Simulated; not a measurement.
# 1T-NiTe2 monolayer in a perpendicular field, part 2 of 3

Aim: how the 1T-NiTe2 monolayer screens a field along its normal, and what the field does to its bands. A positive field points along +c.

Plane-wave DFT, PBE-D3(BJ), built-in PAW.

So far. Step 2 (Relaxing the slab): The lattice constant a goes from 3.780 to 3.669 Å.

### Step 3. Single point, field 0

A sawtooth potential applies the field, turning back in the middle of the vacuum. With the dipole correction the typed value is the field outside the slab. The induced dipole is small, so the SCF threshold is tight.

The cell differs from the one that the last finished run ended in (c 36.004 → 20.869 Å).

File input.yaml:

```yaml
crystal:
  lattice:
    - [3.6694851591, 0.0, 0.0]
    - [-1.8347425796, 3.1778673666, 0.0]
    - [0.0, 0.0, 20.8693352554]
  atoms:
    - { symbol: Te, position: [0.6666666667, 0.3333333333, 0.431254752] }
    - { symbol: Ni, position: [0.0, 0.0, 0.5] }
    - { symbol: Te, position: [0.3333333333, 0.6666666667, 0.568745248] }
kpoints:
  mp_grid: { grid: [12, 12, 1] }
  band_path:
    path: [[0, 0, 0], [0.5, 0, 0], [0.33333333, 0.33333333, 0], [0, 0, 0]]
    npoints: 16
hamiltonian:
  xc: pbe
  dispersion: d3bj
scf:
  occupations: { method: fermi_dirac, width: 0.02585 }
  convergence: { dr2_threshold: 1.0e-10 }
efield:
  axis: 3
  dipole_correction: true
  ramp_position: 0.97
  ramp_width: 0.06
  amplitude: 0
output:
  dos: { projected: true, e_range: [-6, 5] }
  bader: true
  write_potential: true
  write_density: true
  volumetric_format: npy
  elf: true
```

The run is started by

```
dft run input.yaml --threads 2 --pin off --max-ram 3072MiB --backend cpu --events-out ev --progress --plain --runs-dir out
```

Numbers of over 12 decimals in the logs are rounded to 6 here.

The log of the run:

```text
[...]
Crystal: 3 atoms, lattice volume = 243.360 Å³
Basis set: ecut = 420 eV, 4713 PW (Γ)
Bands: 30, of which v1, the nominal top of the filled ones, is band 25 counted from 1 (24 counted from 0)
Symmetry: 6 space group operations
k-points: 19 of 144 (time reversal used)
[...]
SCF iter   1: F=—  HF=-19801.035510 eV  |F-HF|=—  |Δ(HF+E_count)|=         —  Δρ=2.87e-3  dr2=2.19e-2  ethr=1.77e-3  p=0.000 e·Å  D=8.71e-15 V/Å  ΔV_dip=-0.00 eV  dr2_dipole=4.40e-8  V_vac-E_F(+/−)=4.47/4.47 eV  ⟨swp⟩=10.2  Hψ=3006  notcnv=0
efield: sawtooth ramp at fractional position 0.9700 (set: `efield.ramp_position`, or a place that a band, a saddle search or an elastic batch's reference lends), width 0.0600; the density the first Hamiltonian is built on has a dipole p = 0.000 e·Å; the dipole correction subtracts the counter field D = 8.71e-15 V/Å, which shifts the + side's vacuum level by -0.00 eV against the − side's; the planar-averaged density in the ramp window peaks in size at 1.5e-5 e/Å³
[...]
SCF iter   2: F=—  HF=-19801.033356 eV  |F-HF|=—  |Δ(HF+E_count)|=   2.15e-3  Δρ=2.13e-3  dr2=7.55e-3  ethr=4.37e-5  p=-0.000 e·Å  D=-1.62e-5 V/Å  ΔV_dip=0.00 eV  dr2_dipole=2.43e-8  V_vac-E_F(+/−)=4.47/4.47 eV  ⟨swp⟩=3.8  Hψ=1069  notcnv=0  defer=5
[...]
SCF iter  10: F=-19801.034005 eV  HF=-19801.034005 eV  |F-HF|=7.02e-10  |Δ(HF+E_count)|=   3.62e-9  Δρ=1.84e-7  dr2=6.47e-11  ethr=1.00e-12  p=-0.000 e·Å  D=-1.00e-8 V/Å  ΔV_dip=0.00 eV  dr2_dipole=8.88e-15  V_vac-E_F(+/−)=4.47/4.47 eV  ⟨swp⟩=6.4  Hψ=1803  notcnv=0
SCF 1 converged in 10 iterations: F = -19801.034005 eV  dr2 = 6.47e-11
[...]
NSCF: frozen V_eff on 49 k-points
efield: sawtooth ramp at fractional position 0.9700 (kept from the solve that this one continues, or follows in the run), width 0.0600; the density the first Hamiltonian is built on has a dipole p = -0.000 e·Å; the dipole correction subtracts the counter field D = -1.00e-8 V/Å, which shifts the + side's vacuum level by +0.00 eV against the − side's; the planar-averaged density in the ramp window peaks in size at 1.2e-5 e/Å³
WARN: The output density's exchange-correlation potential varies sharply where the density is thin. Do not read a vacuum level from v_tot or v_xc, or from such a field of the output density. On a cell that repeats whose density bears no net charge and no dipole along the vacuum's axis use v_es (v_loc + v_h of the components); under efield.dipole_correction with no amplitude use v_es + v_field, which holds any externa [...]
SCF converged after 10 iterations
Free energy (F): -19801.034005 eV
[...]
Internal energy: -19801.028202 eV  (E = F + TS)
E sigma→0 (E₀):  -19801.031104 eV
Entropy (-TS):   -0.005803 eV (-1.934 meV/atom)
Fermi energy:    0.250242 eV
Dipole field:    D = 0.000000 V/Å  (p = 0.000000 e·Å, saw-weighted, corrected)
Work function:   Φ+ = 4.4739 eV   Φ− = 4.4739 eV
Levels:          The Fermi level and band energies are counted from a zero that moves with the ramp; work functions are not
[...]
--- Band table (eV; the first three rows and the last of 19) ---
  k-point 0: bands = [... 21 lower, -1.6694, -0.9190, 1.0288, 1.0288, 2.1636, 2.1636, 3.9672, 4.3817, ... 1 higher]
  k-point 1: bands = [... 21 lower, -1.7078, -0.7905, 0.4471, 0.8268, 1.6411, 2.1123, 4.0925, 4.4728, ... 1 higher]
  k-point 2: bands = [... 21 lower, -1.8331, -0.6178, -0.4722, 0.3395, 0.7165, 1.9832, 4.4034, 4.7109, ... 1 higher]
  k-point 18: bands = [... 21 lower, -2.7063, -1.9877, -1.4249, -1.4249, 0.4462, 0.4462, 4.4212, 6.4602, ... 1 higher]
--- Bader charges: 3 sites ---
  site symbol  charge [e]  shift [e]
     0     Te     -0.0065     0.0033
     1     Ni      0.0129     0.0065
     2     Te     -0.0065     0.0033
  estimated error of the sums over rays = 4.3e-4 e
```

Wall time 30 s (2 threads of Intel Xeon Platinum 8259CL at 2.50GHz (Skylake/Cascade Lake), shared host); peak memory 0.69 GiB.

Numbers from this step:

| Property | Result |
| --- | --- |
| energy at zero smearing | -19801.0311 eV |
| work function, upper face | 4.474 eV |
| dipole along the normal | 1.41e-7 e·Å |

Running mean over a fixed 2.8 Å (it still follows the layers) of the planar mean; the ramp of the sawtooth is left out. Electron's electrostatic potential energy less the Fermi level against z:

| z (Å) | electron's electrostatic potential energy less the Fermi level (eV) |
| --- | --- |
| 3.0 | 4.47 |
| 3.5 | 4.47 |
| 4.0 | 4.47 |
| 4.5 | 4.47 |
| 5.0 | 4.47 |
| 5.5 | 4.45 |
| 6.0 | 4.37 |
| 6.5 | 4.09 |
| 7.0 | 3.10 |
| 7.5 | 1.91 |
| 8.0 | 0.936 |
| 8.5 | -0.816 |
| 9.0 | -2.97 |
| 9.5 | -4.78 |
| 10.0 | -5.44 |
| 10.5 | -5.63 |
| 11.0 | -5.33 |
| 11.5 | -4.42 |
| 12.0 | -2.38 |
| 12.5 | -0.301 |
| 13.0 | 1.26 |
| 13.5 | 2.16 |
| 14.0 | 3.44 |
| 14.5 | 4.21 |
| 15.0 | 4.40 |
| 15.5 | 4.45 |
| 16.0 | 4.47 |
| 16.5 | 4.47 |
| 17.0 | 4.47 |
| 17.5 | 4.47 |

The density of states has structure finer than the step of the table below, so its rows give means over 0.2 eV, whole bins alone (the curve runs from -6 to 1.99 eV). Peaks (eV: height): -4.81: 13.7, -3.68: 7.02, -3.38: 29.7, -3.02: 5.80, -2.17: 13.1, -1.78: 6.26, 0.70: 5.16.

Table of density of states by energy, zero at the Fermi level; means over each step:

| energy (eV) | density of states (states/eV a cell) |
| --- | --- |
| -5.8 | 1.03 |
| -5.6 | 1.60 |
| -5.4 | 0.924 |
| -5.2 | 0.762 |
| -5.0 | 1.46 |
| -4.8 | 5.86 |
| -4.6 | 3.62 |
| -4.4 | 2.14 |
| -4.2 | 1.43 |
| -4.0 | 1.07 |
| -3.8 | 1.98 |
| -3.6 | 4.02 |
| -3.4 | 10.1 |
| -3.2 | 1.96 |
| -3.0 | 3.03 |
| -2.8 | 2.63 |
| -2.6 | 4.74 |
| -2.4 | 3.73 |
| -2.2 | 8.36 |
| -2.0 | 4.54 |
| -1.8 | 4.96 |
| -1.6 | 4.21 |
| -1.4 | 3.08 |
| -1.2 | 2.34 |
| -1.0 | 2.56 |
| -0.8 | 1.90 |
| -0.6 | 1.37 |
| -0.4 | 0.584 |
| -0.2 | 0.847 |
| 0.0 | 2.24 |
| 0.2 | 2.19 |
| 0.4 | 3.27 |
| 0.6 | 3.16 |
| 0.8 | 2.45 |
| 1.0 | 2.46 |
| 1.2 | 2.10 |
| 1.4 | 1.67 |
| 1.6 | 0.847 |
| 1.8 | 0.548 |

Projected DOS per atom over height of the atomic layer and energy from the Fermi level. Layers: Te Ni Te from below.

Ten even steps from '_' (0.08 states/eV) to '@' (5.71 states/eV), each cell a mean:
```
______
______
..__..
......
......
..__..
______
..__..
......
..--..
..==..
__@@__
__++__
__::__
..**..
..--..
______
..__..
--..--
______
______
______
```
Columns: height of the atomic layer (Å) from 9 to 11.9; rows upwards: energy from the Fermi level (eV) from -5.96 to 1.96.

The electronic bands at the labelled points (eV, zero at the Fermi level):

| point | band 22 | band 23 | band 24 | band 25 | band 26 | band 27 | band 28 | band 29 |
| --- | --- | --- | --- | --- | --- | --- | --- | --- |
| Γ | -1.92 | -1.17 | 0.78 | 0.78 | 1.91 | 1.91 | 3.72 | 4.13 |
| halfway | -2.21 | -1.43 | -1.01 | -0.49 | 0.17 | 1.58 | 4.26 | 4.71 |
| M | -2.21 | -2.12 | -1.99 | -1.82 | 0.73 | 1.35 | 3.19 | 5.18 |
| halfway | -2.54 | -2.17 | -1.79 | -1.64 | 0.28 | 0.64 | 4.13 | 5.74 |
| K | -2.96 | -2.24 | -1.68 | -1.68 | 0.20 | 0.20 | 4.17 | 6.21 |
| halfway | -2.17 | -1.52 | -1.49 | -0.67 | 0.27 | 0.84 | 4.84 | 4.91 |
| Γ | -1.92 | -1.17 | 0.78 | 0.78 | 1.91 | 1.91 | 3.72 | 4.13 |

ELF in the ca plane at fractional y = 0.000, with atoms of Ni within 0.2 Å of it. It is the smooth field of the valence electrons, not physical close to the nuclei.

Values, 6 rows by 16 columns, each cell a mean:
```
0.00 0.00 0.00 0.00 0.00 0.01 0.09 0.23 0.32 0.27 0.21 0.06 0.01 0.00 0.00 0.00
0.00 0.00 0.00 0.00 0.01 0.11 0.39 0.50 0.27 0.33 0.50 0.33 0.07 0.01 0.00 0.00
0.00 0.00 0.00 0.00 0.03 0.27 0.64 0.52 0.36 0.42 0.55 0.61 0.18 0.01 0.00 0.00
0.00 0.00 0.00 0.00 0.02 0.23 0.60 0.54 0.36 0.42 0.56 0.56 0.15 0.01 0.00 0.00
0.00 0.00 0.00 0.00 0.01 0.06 0.27 0.42 0.24 0.27 0.42 0.21 0.04 0.00 0.00 0.00
0.00 0.00 0.00 0.00 0.00 0.01 0.05 0.19 0.40 0.31 0.17 0.04 0.01 0.00 0.00 0.00
```
Columns run along c (16.0 Å, from fractional 0.08 to 0.85 of the cell), rows up along a (3.7 Å). Atoms in or near the plane, at fractional coordinates: Ni at (0.50, 0.00).

Valence density in the ca plane at fractional y = 0.000, with atoms of Ni within 0.2 Å of it. It is the smooth field of the valence electrons, not physical close to the nuclei.

Ten steps, logarithmic in the rise over the least value, from '0' (0 e/Å³) to '9' (47 e/Å³), each cell a mean:
```
00000000000000000000013786200000000000000000
00000000000000000000001343100000000000000000
00000000000000000000011111110000000000000000
00000000000000000001111000111100000000000000
00000000000000000001111000111100000000000000
00000000000000000001111000111100000000000000
00000000000000000000111000111000000000000000
00000000000000000000001222100000000000000000
00000000000000000000012575200000000000000000
00000000000000000000014897310000000000000000
```
Columns run along c (16.0 Å, from fractional 0.08 to 0.85 of the cell), rows up along a (3.7 Å). Atoms in or near the plane, at fractional coordinates: Ni at (0.50, 0.00).

Electrostatic potential energy in the ca plane at fractional y = 0.000, with atoms of Ni within 0.2 Å of it. With pseudopotentials it is smooth inside the atoms' cores, unlike the true potential.

Values in eV, 6 rows by 16 columns, each cell a mean:
```
  5   5   5   5   5   4   4   1 -21 -16   2   4   5   5   5   5
  5   5   5   5   5   4   2  -1  -5  -3  -1   3   5   5   5   5
  5   5   5   5   5   4   0  -9   0  -2  -8   2   4   5   5   5
  5   5   5   5   5   4   1  -7   0  -2  -6   2   5   5   5   5
  5   5   5   5   5   4   3   0 -10  -7   1   3   5   5   5   5
  5   5   5   5   5   5   4   1 -23 -18   2   4   5   5   5   5
```
Columns run along c (16.0 Å, from fractional 0.08 to 0.85 of the cell; values clipped at the 3rd and 97th percentile), rows up along a (3.7 Å). Atoms in or near the plane, at fractional coordinates: Ni at (0.50, 0.00).

The work function of the upper face is 4.47 eV.

### Step 4. Atoms held, field 0.1 V/Å

input.yaml, as its differences from that of step 3:

```diff
@@ -25,6 +25,4 @@
   ramp_width: 0.06
-  amplitude: 0
+  amplitude: 0.1
 output:
-  dos: { projected: true, e_range: [-6, 5] }
-  bader: true
   write_potential: true
@@ -32,2 +30 @@
   volumetric_format: npy
-  elf: true
```

The log of the run:

```text
[...]
Crystal: 3 atoms, lattice volume = 243.360 Å³
Basis set: ecut = 420 eV, 4713 PW (Γ)
Bands: 30, of which v1, the nominal top of the filled ones, is band 25 counted from 1 (24 counted from 0)
Symmetry: 6 space group operations
k-points: 19 of 144 (time reversal used)
[...]
k-point 0: bands = [... 21 lower, -1.6703, -0.9198, 1.0280, 1.0280, 2.1629, 2.1629, 3.8612, 4.4474, ... 1 higher]
  k-point 1: bands = [... 21 lower, -1.7086, -0.7913, 0.4463, 0.8260, 1.6403, 2.1116, 3.9786, 4.5496, ... 1 higher]
  k-point 2: bands = [... 21 lower, -1.8339, -0.6187, -0.4728, 0.3387, 0.7157, 1.9824, 4.2802, 4.8013, ... 1 higher]
  k-point 18: bands = [... 21 lower, -2.7028, -1.9885, -1.4268, -1.4245, 0.4449, 0.4460, 4.4201, 6.4376, ... 1 higher]
[key lines of the parts left out:]
SCF converged after 12 iterations
Free energy (F): -19801.035868 eV
Fermi energy:    0.249490 eV
Dipole field:    D = 0.027694 V/Å  (p = 0.037245 e·Å, saw-weighted, corrected)
```

The job ended after 15 s (2 threads; peak memory 0.62 GiB).

The dipole is 0.0372 e·Å.

### Step 5. Single point, field -0.1 V/Å

input.yaml, as its differences from that of step 4:

```diff
@@ -25,3 +25,3 @@
   ramp_width: 0.06
-  amplitude: 0.1
+  amplitude: -0.1
 output:
```

The log of the run:

```text
[...]
Crystal: 3 atoms, lattice volume = 243.360 Å³
Basis set: ecut = 420 eV, 4713 PW (Γ)
Bands: 30, of which v1, the nominal top of the filled ones, is band 25 counted from 1 (24 counted from 0)
Symmetry: 6 space group operations
k-points: 19 of 144 (time reversal used)
[...]
k-point 0: bands = [... 21 lower, -1.6703, -0.9198, 1.0280, 1.0280, 2.1629, 2.1629, 3.8612, 4.4474, ... 1 higher]
  k-point 1: bands = [... 21 lower, -1.7086, -0.7913, 0.4463, 0.8260, 1.6403, 2.1116, 3.9786, 4.5496, ... 1 higher]
  k-point 2: bands = [... 21 lower, -1.8339, -0.6187, -0.4728, 0.3387, 0.7157, 1.9824, 4.2802, 4.8013, ... 1 higher]
  k-point 18: bands = [... 21 lower, -2.7028, -1.9885, -1.4268, -1.4245, 0.4449, 0.4460, 4.4201, 6.4376, ... 1 higher]
[key lines of the parts left out:]
SCF converged after 12 iterations
Free energy (F): -19801.035868 eV
Fermi energy:    0.249490 eV
Dipole field:    D = -0.027693 V/Å  (p = -0.037244 e·Å, saw-weighted, corrected)
```

The job ended after 15 s (2 threads; peak memory 0.62 GiB; 29 s of CPU time).

The dipole is -0.0372 e·Å.

### Step 6. Single point, field 0.5 V/Å

input.yaml, as its differences from that of step 5:

```diff
@@ -25,3 +25,3 @@
   ramp_width: 0.06
-  amplitude: -0.1
+  amplitude: 0.5
 output:
```

The log of the run:

```text
[...]
Crystal: 3 atoms, lattice volume = 243.360 Å³
Basis set: ecut = 420 eV, 4713 PW (Γ)
Bands: 30, of which v1, the nominal top of the filled ones, is band 25 counted from 1 (24 counted from 0)
Symmetry: 6 space group operations
k-points: 19 of 144 (time reversal used)
[...]
k-point 0: bands = [... 21 lower, -1.6917, -0.9382, 1.0091, 1.0091, 2.1445, 2.1445, 2.7385, 4.0036, ... 1 higher]
  k-point 1: bands = [... 21 lower, -1.7293, -0.8107, 0.4274, 0.8071, 1.6217, 2.0932, 2.8438, 4.1166, ... 1 higher]
  k-point 2: bands = [... 21 lower, -1.8534, -0.6422, -0.4884, 0.3198, 0.6967, 1.9640, 3.1482, 4.4075, ... 1 higher]
  k-point 18: bands = [... 21 lower, -2.7047, -2.0072, -1.4499, -1.4385, 0.4247, 0.4298, 4.3933, 6.2913, ... 1 higher]
[key lines of the parts left out:]
SCF converged after 14 iterations
Free energy (F): -19801.080627 eV
Fermi energy:    0.230965 eV
Dipole field:    D = 0.138881 V/Å  (p = 0.186780 e·Å, saw-weighted, corrected)
```

Elapsed: 16 s, on 2 threads; peak memory 0.62 GiB; 31 s of CPU time.

The dipole is 0.187 e·Å.

### Step 7. Atoms held, field -0.3 V/Å

input.yaml, as its differences from that of step 6:

```diff
@@ -25,4 +25,6 @@
   ramp_width: 0.06
-  amplitude: 0.5
+  amplitude: -0.3
 output:
+  dos: { projected: true, e_range: [-6, 5] }
+  bader: true
   write_potential: true
@@ -30 +32,2 @@
   volumetric_format: npy
+  elf: true
```

The log of the run:

```text
[...]
Crystal: 3 atoms, lattice volume = 243.360 Å³
Basis set: ecut = 420 eV, 4713 PW (Γ)
Bands: 30, of which v1, the nominal top of the filled ones, is band 25 counted from 1 (24 counted from 0)
Symmetry: 6 space group operations
k-points: 19 of 144 (time reversal used)
[...]
k-point 2: bands = [... 21 lower, -1.8403, -0.6264, -0.4779, 0.3326, 0.7095, 1.9764, 3.7357, 4.7088, ... 1 higher]
  k-point 18: bands = [... 21 lower, -2.7006, -1.9946, -1.4352, -1.4283, 0.4379, 0.4410, 4.4113, 6.3767, ... 1 higher]
--- Bader charges: 3 sites ---
  site symbol  charge [e]  shift [e]
     0     Te      0.0150     0.0033
     1     Ni      0.0128     0.0065
     2     Te     -0.0278     0.0032
  estimated error of the sums over rays = 4.5e-4 e
[key lines of the parts left out:]
SCF converged after 13 iterations
Free energy (F): -19801.050773 eV
Fermi energy:    0.243436 eV
Dipole field:    D = -0.083162 V/Å  (p = -0.111845 e·Å, saw-weighted, corrected)
```

Wall time 31 s (2 threads); peak memory 0.66 GiB; 62 s of CPU time.

The dipole is -0.112 e·Å.

### Step 8. Response, atoms held

This step: plane-wave DFT, PBE-D3(BJ), built-in PAW; response to a field along the normal, atoms held.

The dipoles give the slope, and the difference of two potentials shows where the field is screened.

This step gave:

```yaml
equivalent_conductor_thickness_p_eps_0ae: 5.779 Å
distance_between_the_outer_atoms: 2.869 Å
```

Dipole of the cell against applied field:

| applied field (V/Å) | dipole of the cell (e·Å) |
| --- | --- |
| -0.300 | -0.112 |
| -0.100 | -0.0372 |
| 0.000 | 0 |
| 0.100 | 0.0372 |
| 0.500 | 0.187 |

Local field over the applied field, running mean. From the potentials at -0.1 and 0.1 V/Å; running mean over 2.5 Å. Local field over applied field against z:

| z (Å) | local field over applied field |
| --- | --- |
| 4.06 | 0.998 |
| 4.35 | 0.996 |
| 4.78 | 0.991 |
| 5.07 | 0.985 |
| 5.51 | 0.967 |
| 5.80 | 0.946 |
| 6.09 | 0.912 |
| 6.52 | 0.830 |
| 6.81 | 0.752 |
| 7.10 | 0.659 |
| 7.54 | 0.509 |
| 7.83 | 0.408 |
| 8.26 | 0.265 |
| 8.55 | 0.181 |
| 8.84 | 0.113 |
| 9.28 | 0.0486 |
| 9.57 | 0.0270 |
| 9.85 | 0.0140 |
| 10.29 | 0.00480 |
| 10.58 | 0.00480 |
| 11.01 | 0.0140 |
| 11.30 | 0.0270 |
| 11.59 | 0.0486 |
| 12.03 | 0.113 |
| 12.32 | 0.181 |
| 12.61 | 0.265 |
| 13.04 | 0.408 |
| 13.33 | 0.509 |
| 13.77 | 0.659 |
| 14.06 | 0.752 |
| 14.35 | 0.830 |
| 14.78 | 0.912 |
| 15.07 | 0.946 |
| 15.36 | 0.967 |
| 15.80 | 0.985 |
| 16.09 | 0.991 |
| 16.52 | 0.996 |
| 16.81 | 0.998 |

Electrons, planar mean, per unit field. The induced electron density by z:

| z (Å) | induced electron density (e/Å³ per V/Å) |
| --- | --- |
| 4.06 | 9.6e-6 |
| 4.49 | 2.3e-5 |
| 4.93 | 5.5e-5 |
| 5.36 | 1.2e-4 |
| 5.80 | 2.7e-4 |
| 6.23 | 5.8e-4 |
| 6.67 | 0.00116 |
| 7.10 | 0.00214 |
| 7.54 | 0.00319 |
| 7.97 | 0.003 |
| 8.41 | 0.00111 |
| 8.84 | 6.4e-4 |
| 9.28 | 2.8e-4 |
| 9.71 | 1.9e-4 |
| 10.14 | -1.4e-4 |
| 10.72 | 1.4e-4 |
| 11.16 | -1.9e-4 |
| 11.59 | -2.8e-4 |
| 12.03 | -6.4e-4 |
| 12.46 | -0.00111 |
| 12.90 | -0.003 |
| 13.33 | -0.00319 |
| 13.77 | -0.00214 |
| 14.20 | -0.00116 |
| 14.64 | -5.8e-4 |
| 15.07 | -2.7e-4 |
| 15.51 | -1.2e-4 |
| 15.94 | -5.5e-5 |
| 16.38 | -2.3e-5 |
| 16.81 | -9.6e-6 |

By hand: between -0.1 and 0.1 V/Å the dipole changes by 0.07449 e·Å, a slope of 0.3724 e·Å²/V. A perfect conductor of thickness t has p = ε₀AEt, so t = 180.95 × 0.3724 / 11.661 = 5.78 Å (e/ε₀ = 180.95 V·Å, A in Å²).

The induced dipole is that of a conductor 5.78 Å thick.

(Part 2 of 3 ends here.)

[Logs are printed without paths, hosts, clocks, repeated set-up lines and the standing remarks that a program may print on its own settings, such as how far it seeks lower states.]

[Hosts, paths, dates, database ids (printed as entryN), source tags and the programs' standing remarks are cut or masked in the printed files.]

[Maps of the electrostatic potential energy from the program leave out the sawtooth potential of an applied field or a dipole correction, so their vacuum need not be flat; planar profiles and work functions include it.]

[The density of states shown here was stored with 400 of the rows of the run's finer table, so its peaks can read low, often by over a quarter, or be missed, and its means over a window can be off by a tenth or more.]
